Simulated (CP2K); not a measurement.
# Inner-shell spectrum of thioacetamide, part 2 of 3

Wanted: line positions and strengths at the C K and S L₂,₃ edges of thioacetamide.

CP2K 2026.2; core excitations of thioacetamide by linear-response TDDFT with core-valence separation.

So far. Step 2 (Relaxing the start structure): The optimisation converged. Bond lengths (Å): C1–C2 1.511, C2–N3 1.356, C2–S4 1.656, C–H 1.097 to 1.099, N–H 1.015. Step 4 (GW2X correction, C K edge): Against PBEh(45%) in aug-cc-pVDZ, the leading lines move by +6.30 eV (C1, to 290.25) and +5.40 eV (C2, to 287.50).

## (5) S L₂,₃ edge, PBEh(45%), aug-cc-pVDZ

Level of this step: core excitations by linear-response TDDFT with core-valence separation, all-electron GAPW, PBEh(45%), spin-orbit coupling (CP2K).

One atom of each bonding pattern is excited: S4 (bonded to C).

run.inp

```
&GLOBAL
  PROJECT mol
  RUN_TYPE ENERGY
  PRINT_LEVEL LOW
  PREFERRED_DIAG_LIBRARY SCALAPACK
&END GLOBAL
&FORCE_EVAL
  &DFT
    BASIS_SET_FILE_NAME EMSL_BASIS_SETS
    POTENTIAL_FILE_NAME POTENTIAL
    AUTO_BASIS RI_XAS MEDIUM
    CHARGE 0
    &MGRID
      CUTOFF 300
      REL_CUTOFF 50
      NGRIDS 5
    &END MGRID
    &QS
      METHOD GAPW
    &END QS
    &POISSON
      PERIODIC NONE
      PSOLVER WAVELET
    &END POISSON
    &SCF
      SCF_GUESS ATOMIC
      EPS_SCF 1.0E-07
      MAX_SCF 60
    &END SCF
    &RELATIVISTIC
      METHOD ZORA
      ZORA_TYPE MP
      TRANSFORMATION ATOM
    &END RELATIVISTIC
    &XC
      &XC_FUNCTIONAL
        &HYB_GGA_XC_PBEH
          _BETA 0.45
        &END HYB_GGA_XC_PBEH
      &END XC_FUNCTIONAL
      &HF
        FRACTION 0.45
        &MEMORY
          MAX_MEMORY 3600
        &END MEMORY
      &END HF
    &END XC
    &XAS_TDP
      &DONOR_STATES
        DEFINE_EXCITED BY_INDEX
        ATOM_LIST 4
        STATE_TYPES 2p
        N_SEARCH 8
        LOCALIZE
      &END DONOR_STATES
      TAMM_DANCOFF T
      N_EXCITED 16
      EXCITATIONS RCS_SINGLET
      EXCITATIONS RCS_TRIPLET
      SOC
      GRID S 150 200
      &KERNEL
        RI_REGION 3
        &XC_FUNCTIONAL
          &HYB_GGA_XC_PBEH
            _BETA 0.45
          &END HYB_GGA_XC_PBEH
        &END XC_FUNCTIONAL
        &EXACT_EXCHANGE
          FRACTION 0.45
        &END EXACT_EXCHANGE
      &END KERNEL
    &END XAS_TDP
    &LOCALIZE
    &END LOCALIZE
  &END DFT
  &SUBSYS
    &CELL
      ABC 12 12 12
      PERIODIC NONE
    &END CELL
    &TOPOLOGY
      &CENTER_COORDINATES
      &END CENTER_COORDINATES
    &END TOPOLOGY
    &COORD
      C    -1.031357    0.296083   -0.280855
      C     0.156459   -0.171235    0.527165
      N     1.326115   -0.235959   -0.156322
      S     0.050560   -0.573710    2.130475
      H    -1.449501    1.202395    0.174611
      H    -0.779672    0.509009   -1.329555
      H    -1.817281   -0.468812   -0.252717
      H     2.160304   -0.547877    0.330875
      H     1.384373   -0.009894   -1.143676
    &END COORD
    &KIND C
      BASIS_SET aug-cc-pVDZ
      POTENTIAL ALL
    &END KIND
    &KIND N
      BASIS_SET aug-cc-pVDZ
      POTENTIAL ALL
    &END KIND
    &KIND S
      BASIS_SET aug-cc-pVDZ
      POTENTIAL ALL
    &END KIND
    &KIND H
      BASIS_SET aug-cc-pVDZ
      POTENTIAL ALL
    &END KIND
  &END SUBSYS
&END FORCE_EVAL
```

Launch:

```console
> OMP_NUM_THREADS=2 cp2k.psmp -i run.inp -o run.out
```

Numbers of over 12 decimals in the logs are rounded to 6 here.

What it wrote:

```text
 [... SCF ...]
 Total energy:                                              -533.550086
 [...]
  # Start of calculations for donor state of type 2p for atom   4 of kind S
    The following localized MO(s) have been associated with the donor state(s)
    based on the overlap with the components of a minimal STO basis:
                                             Spin   MO index     overlap(sum)
                                                1          6          1.39615
[...]
1         8      1.000
    Calculations done:
    First singlet XAS excitation energy (eV):                161.772388
    First triplet XAS excitation energy (eV):                161.649580
    First SOC XAS excitation energy (eV):                    161.285833
  !===========================================================================!
  !     End of TDDFPT driven X-rays absorption spectroscopy calculations      !
  !===========================================================================!
 ENERGY| Total FORCE_EVAL ( QS ) energy [hartree]           -533.550086
```

It took 45 s on 2 threads of Arm Neoverse V1, shared host; peak memory 1.3 GiB; 78 s of CPU time.

141 basis functions. The leading line of an atom is its first one with 35 % of the strongest within 2.5 eV of its lowest line over the strength cut. The first lines with a strength over 0.0003, states within 0.01 eV together:

```tsv
atom	energy (eV)	states	strength, one atom
S4 (bonded to C)	161.45	1	0.0005
	161.62	1	0.0004
	162.53	2	0.0004
	162.69	1	0.0003
	164.09	2	0.0006
	164.12	1	0.0006
	164.19	2	0.0028
```

Broadened with Gaussians of full width 0.5 eV, alike atoms added (oscillator strength per eV; rows of zeros left out):

```tsv
E (eV)	sum
161.25	0.001
161.50	0.001
161.75	0.001
162.50	0.001
162.75	0.001
163.75	0.002
164.00	0.010
164.25	0.014
164.50	0.006
164.75	0.002
165.00	0.008
165.25	0.013
165.50	0.008
165.75	0.003
166.00	0.004
166.25	0.005
166.50	0.003
166.75	0.003
167.00	0.005
167.25	0.005
167.50	0.005
167.75	0.006
168.00	0.004
168.25	0.003
168.50	0.002
168.75	0.002
```

## (6) GW2X correction, S L₂,₃ edge

Changed: GW2X switched on. The orbitals of the earlier run with this functional and basis are copied in, so most of the SCF is skipped.

Edit run.inp of step 5 so:

```diff
@@ -25,3 +25,3 @@
     &SCF
-      SCF_GUESS ATOMIC
+      SCF_GUESS RESTART
       EPS_SCF 1.0E-07
@@ -72,2 +72,4 @@
       &END KERNEL
+      &GW2X
+      &END GW2X
     &END XAS_TDP
```

What it wrote:

```text
 [... SCF ...]
 Total energy:                                              -533.550086
 [...]
  # Start of calculations for donor state of type 2p for atom   4 of kind S
    The following localized MO(s) have been associated with the donor state(s)
    based on the overlap with the components of a minimal STO basis:
                                             Spin   MO index     overlap(sum)
                                                1          6          1.39615
[...]
First SOC XAS excitation energy (eV):                    164.424694
    Ionization potentials for XPS (GW2X + SOC):              170.189958
                                                             169.076460
                                                             169.017027
  !===========================================================================!
  !     End of TDDFPT driven X-rays absorption spectroscopy calculations      !
  !===========================================================================!
 ENERGY| Total FORCE_EVAL ( QS ) energy [hartree]           -532.255336
```

It took 19 s on 2 threads; peak memory 1.3 GiB.

The closing ENERGY line (-532.255 Ha) differs from the SCF total energy (-533.550 Ha); it is printed after the GW2X step and isn't used here.

The lowest line over the strength cut lies at 164.59 eV, against 161.45 eV (PBEh(45%), aug-cc-pVDZ).

Core ionisation energies at this level: S4 169.02/169.08/170.19 eV; the 2p½ level lies 1.14 eV above the 2p3/2 pair.

## (7) Another functional, C K edge

Changed: functional from PBEh(45%) to BHandHLYP.

run.inp

```
&GLOBAL
  PROJECT mol
  RUN_TYPE ENERGY
  PRINT_LEVEL LOW
  PREFERRED_DIAG_LIBRARY SCALAPACK
&END GLOBAL
&FORCE_EVAL
  &DFT
    BASIS_SET_FILE_NAME EMSL_BASIS_SETS
    POTENTIAL_FILE_NAME POTENTIAL
    AUTO_BASIS RI_XAS MEDIUM
    CHARGE 0
    &MGRID
      CUTOFF 300
      REL_CUTOFF 50
      NGRIDS 5
    &END MGRID
    &QS
      METHOD GAPW
    &END QS
    &POISSON
      PERIODIC NONE
      PSOLVER WAVELET
    &END POISSON
    &SCF
      SCF_GUESS ATOMIC
      EPS_SCF 1.0E-07
      MAX_SCF 60
    &END SCF
    &XC
      &XC_FUNCTIONAL
        &HYB_GGA_XC_BHANDHLYP
        &END HYB_GGA_XC_BHANDHLYP
      &END XC_FUNCTIONAL
      &HF
        FRACTION 0.5
        &MEMORY
          MAX_MEMORY 3600
        &END MEMORY
      &END HF
    &END XC
    &XAS_TDP
      &DONOR_STATES
        DEFINE_EXCITED BY_INDEX
        ATOM_LIST 1 2
        STATE_TYPES 1s 1s
        N_SEARCH 8
        LOCALIZE
      &END DONOR_STATES
      TAMM_DANCOFF T
      N_EXCITED 30
      GRID C 150 200
      &KERNEL
        RI_REGION 3
        &XC_FUNCTIONAL
          &HYB_GGA_XC_BHANDHLYP
          &END HYB_GGA_XC_BHANDHLYP
        &END XC_FUNCTIONAL
        &EXACT_EXCHANGE
          FRACTION 0.5
        &END EXACT_EXCHANGE
      &END KERNEL
    &END XAS_TDP
    &LOCALIZE
    &END LOCALIZE
  &END DFT
  &SUBSYS
    &CELL
      ABC 12 12 12
      PERIODIC NONE
    &END CELL
    &TOPOLOGY
      &CENTER_COORDINATES
      &END CENTER_COORDINATES
    &END TOPOLOGY
    &COORD
      C    -1.031357    0.296083   -0.280855
      C     0.156459   -0.171235    0.527165
      N     1.326115   -0.235959   -0.156322
      S     0.050560   -0.573710    2.130475
      H    -1.449501    1.202395    0.174611
      H    -0.779672    0.509009   -1.329555
      H    -1.817281   -0.468812   -0.252717
      H     2.160304   -0.547877    0.330875
      H     1.384373   -0.009894   -1.143676
    &END COORD
    &KIND C
      BASIS_SET aug-cc-pVDZ
      POTENTIAL ALL
    &END KIND
    &KIND N
      BASIS_SET aug-cc-pVDZ
      POTENTIAL ALL
    &END KIND
    &KIND S
      BASIS_SET aug-cc-pVDZ
      POTENTIAL ALL
    &END KIND
    &KIND H
      BASIS_SET aug-cc-pVDZ
      POTENTIAL ALL
    &END KIND
  &END SUBSYS
&END FORCE_EVAL
```

What it wrote:

```text
 [... SCF ...]
 Total energy:                                              -532.104794
 [...]
  # Start of calculations for donor state of type 1s for atom   1 of kind C
    The following localized MO(s) have been associated with the donor state(s)
    based on the overlap with the components of a minimal STO basis:
                                             Spin   MO index     overlap(sum)
                                                1          4          0.99144
[...]
Mulliken population analysis retricted to the associated MO(s) yields:
                                                  Spin  MO index     charge
                                                     1         3      0.991
    Calculations done:
    First singlet XAS excitation energy (eV):                283.972663
  !===========================================================================!
  !     End of TDDFPT driven X-rays absorption spectroscopy calculations      !
  !===========================================================================!
 ENERGY| Total FORCE_EVAL ( QS ) energy [hartree]           -532.104794
```

Run time: 46 s. Hardware: 2 threads; peak memory 1.4 GiB; 80 s of CPU time.

Against PBEh(45%) in aug-cc-pVDZ, the leading lines move by +2.14 eV (C1, to 286.09) and +1.87 eV (C2, to 283.97).

## (8) Another functional, S L₂,₃ edge

Changed: functional from PBEh(45%) to PBE.

Edit run.inp of step 5 so:

```diff
@@ -36,12 +36,5 @@
       &XC_FUNCTIONAL
-        &HYB_GGA_XC_PBEH
-          _BETA 0.45
-        &END HYB_GGA_XC_PBEH
+        &PBE
+        &END PBE
       &END XC_FUNCTIONAL
-      &HF
-        FRACTION 0.45
-        &MEMORY
-          MAX_MEMORY 3600
-        &END MEMORY
-      &END HF
     &END XC
@@ -64,9 +57,5 @@
         &XC_FUNCTIONAL
-          &HYB_GGA_XC_PBEH
-            _BETA 0.45
-          &END HYB_GGA_XC_PBEH
+          &PBE
+          &END PBE
         &END XC_FUNCTIONAL
-        &EXACT_EXCHANGE
-          FRACTION 0.45
-        &END EXACT_EXCHANGE
       &END KERNEL
```

What it wrote:

```text
 [... SCF ...]
 Total energy:                                              -533.467240
 [...]
  # Start of calculations for donor state of type 2p for atom   4 of kind S
    The following localized MO(s) have been associated with the donor state(s)
    based on the overlap with the components of a minimal STO basis:
                                             Spin   MO index     overlap(sum)
                                                1          6          1.39579
[...]
1         8      1.000
    Calculations done:
    First singlet XAS excitation energy (eV):                152.404626
    First triplet XAS excitation energy (eV):                152.350754
    First SOC XAS excitation energy (eV):                    152.007290
  !===========================================================================!
  !     End of TDDFPT driven X-rays absorption spectroscopy calculations      !
  !===========================================================================!
 ENERGY| Total FORCE_EVAL ( QS ) energy [hartree]           -533.467240
```

Run time: 27 s. Hardware: 2 threads; peak memory 0.93 GiB.

The lowest line over the strength cut lies at 154.19 eV, against 161.45 eV (PBEh(45%), aug-cc-pVDZ).

## (9) Another basis, C K edge

Changed: basis from aug-cc-pVDZ to 6-31G*.

run.inp

```
&GLOBAL
  PROJECT mol
  RUN_TYPE ENERGY
  PRINT_LEVEL LOW
  PREFERRED_DIAG_LIBRARY SCALAPACK
&END GLOBAL
&FORCE_EVAL
  &DFT
    BASIS_SET_FILE_NAME EMSL_BASIS_SETS
    POTENTIAL_FILE_NAME POTENTIAL
    AUTO_BASIS RI_XAS MEDIUM
    CHARGE 0
    &MGRID
      CUTOFF 300
      REL_CUTOFF 50
      NGRIDS 5
    &END MGRID
    &QS
      METHOD GAPW
    &END QS
    &POISSON
      PERIODIC NONE
      PSOLVER WAVELET
    &END POISSON
    &SCF
      SCF_GUESS ATOMIC
      EPS_SCF 1.0E-07
      MAX_SCF 60
    &END SCF
    &XC
      &XC_FUNCTIONAL
        &HYB_GGA_XC_PBEH
          _BETA 0.45
        &END HYB_GGA_XC_PBEH
      &END XC_FUNCTIONAL
      &HF
        FRACTION 0.45
        &MEMORY
          MAX_MEMORY 3600
        &END MEMORY
      &END HF
    &END XC
    &XAS_TDP
      &DONOR_STATES
        DEFINE_EXCITED BY_INDEX
        ATOM_LIST 1 2
        STATE_TYPES 1s 1s
        N_SEARCH 8
        LOCALIZE
      &END DONOR_STATES
      TAMM_DANCOFF T
      N_EXCITED 30
      GRID C 150 200
      &KERNEL
        RI_REGION 3
        &XC_FUNCTIONAL
          &HYB_GGA_XC_PBEH
            _BETA 0.45
          &END HYB_GGA_XC_PBEH
        &END XC_FUNCTIONAL
        &EXACT_EXCHANGE
          FRACTION 0.45
        &END EXACT_EXCHANGE
      &END KERNEL
    &END XAS_TDP
    &LOCALIZE
    &END LOCALIZE
  &END DFT
  &SUBSYS
    &CELL
      ABC 12 12 12
      PERIODIC NONE
    &END CELL
    &TOPOLOGY
      &CENTER_COORDINATES
      &END CENTER_COORDINATES
    &END TOPOLOGY
    &COORD
      C    -1.031357    0.296083   -0.280855
      C     0.156459   -0.171235    0.527165
      N     1.326115   -0.235959   -0.156322
      S     0.050560   -0.573710    2.130475
      H    -1.449501    1.202395    0.174611
      H    -0.779672    0.509009   -1.329555
      H    -1.817281   -0.468812   -0.252717
      H     2.160304   -0.547877    0.330875
      H     1.384373   -0.009894   -1.143676
    &END COORD
    &KIND C
      BASIS_SET 6-31G*
      POTENTIAL ALL
    &END KIND
    &KIND N
      BASIS_SET 6-31G*
      POTENTIAL ALL
    &END KIND
    &KIND S
      BASIS_SET 6-31G*
      POTENTIAL ALL
    &END KIND
    &KIND H
      BASIS_SET 6-31G*
      POTENTIAL ALL
    &END KIND
  &END SUBSYS
&END FORCE_EVAL
```

What it wrote:

```text
 [... SCF ...]
 Total energy:                                              -531.886432
 [...]
  # Start of calculations for donor state of type 1s for atom   1 of kind C
    The following localized MO(s) have been associated with the donor state(s)
    based on the overlap with the components of a minimal STO basis:
                                             Spin   MO index     overlap(sum)
                                                1          4          0.99753
[...]
Mulliken population analysis retricted to the associated MO(s) yields:
                                                  Spin  MO index     charge
                                                     1         3      0.999
    Calculations done:
    First singlet XAS excitation energy (eV):                282.092156
  !===========================================================================!
  !     End of TDDFPT driven X-rays absorption spectroscopy calculations      !
  !===========================================================================!
 ENERGY| Total FORCE_EVAL ( QS ) energy [hartree]           -531.886432
```

Elapsed: 27 s, on 2 threads; peak memory 1 GiB.

Against PBEh(45%) in aug-cc-pVDZ, the leading lines move by +1.14 eV (C1, to 285.09) and -0.01 eV (C2, to 282.09); the strength of C1's goes from 0.0083 to 0.0300, so the two may not be the same state. The next line of C1 over the strength cut lies 0.53 eV higher, against 0.79.

```tsv
atom	energy (eV)	states	strength, one atom
C1 (bonded to C and 3 H)	285.09	1	0.0300
	285.62	1	0.0302
	286.35	1	0.0482
	286.99	1	0.0123
C2 (bonded to C, N and S)	282.09	1	0.0718
	288.14	1	0.0252
	288.43	1	0.0133
	289.62	1	0.0247
```

(Part 2 of 3 ends here.)

[Banner, clock and machine lines of the logs are left out without a mark of their own.]

[Logs are printed without paths, hosts, clocks, repeated set-up lines and the standing remarks that a program may print on its own settings, such as how far it seeks lower states.]

[Hosts, paths, dates, database ids (printed as entryN), source tags and the programs' standing remarks are cut or masked in the printed files.]
